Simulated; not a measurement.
# BiBr3 bilayer, AA: gap against applied field, fitted and tested on a withheld row

System: BiBr3 bilayer, AA, 12 Br and 4 Bi in the cell. Cell as run: a = 7.153, b = 7.153, c = 27.777 Å, angles 90.0, 90.0, 120.0°, 16 atoms. From the study “BiBr3 bilayer (AA) in a perpendicular field”.

Method: plane-wave DFT, PBE-D3(BJ), built-in PAW; response to a field along the normal, atoms held. The program's warnings: xc potential rough in thin density. Semilocal functionals give gaps that are too small, and excitons are not included. Spin-orbit coupling is left out, which matters for the bands of elements this heavy.

The smaller of the gaps on the path and on the k-mesh, counted as 0 under 0.03 eV.

The table, with one value held back:

```
applied field (V/Å)  gap (eV)
              -0.05    2.8028
                  0    2.8182
               0.05    2.8028
                0.1    2.7600
                0.2    2.6227
                0.3         ?
```

**Question.** Choose a law, fit it, and give the withheld gap (applied field = 0.3 V/Å).

**Law.** A field shifts band edges to first order where they sit on different layers and to second order through mixing, so the gap is fitted as a parabola in the field. In symbols, E_g = c0 + c1 F + c2 F², with gap in eV.

**Fit.** Least squares on 5 rows gives c0 = 2.81457, c1 = -0.04144 and c2 = -4.61697.

```
applied field (V/Å)  computed      fit  computed − fit
              -0.05    2.8028  2.80510        -0.00230
                  0    2.8182  2.81457         0.00363
               0.05    2.8028  2.80096         0.00184
                0.1    2.7600  2.76426        -0.00426
                0.2    2.6227  2.62160         0.00110
```

The linear term is -0.0414 eV per V/Å and the quadratic one -4.62 eV per (V/Å)².

**Prediction.** At applied field = 0.3 V/Å the law predicts 2.38661 eV. The computed value is 2.4708 eV, 0.08419 above the prediction (3.5 % of it). The row lies beyond the fitted rows, so this is an extrapolation. The miss is 29 times the rms residual of the fit, 0.00287.

So the prediction fails: the law follows the fitted rows but not this one.

Wall times in the study that this comes from, which may hold more runs than are used here (PBE-D3(BJ), BiBr3, 16 atoms, k-mesh 12×12×1, cutoff 420 eV), all on 4 threads of Arm Neoverse V1, shared host:

| run | runs | wall time |
| --- | --- | --- |
| SCF, bands and DOS | 2 | 3.7 to 3.9 min each |
| SCF and bands | 4 | 3.4 min each |

[Logs are printed without paths, hosts, clocks, repeated set-up lines and the standing remarks that a program may print on its own settings, such as how far it seeks lower states.]

[Hosts, paths, dates, database ids (printed as entryN), source tags and the programs' standing remarks are cut or masked in the printed files.]

[Maps of the electrostatic potential energy from the program leave out the sawtooth potential of an applied field or a dipole correction, so their vacuum need not be flat; planar profiles and work functions include it.]
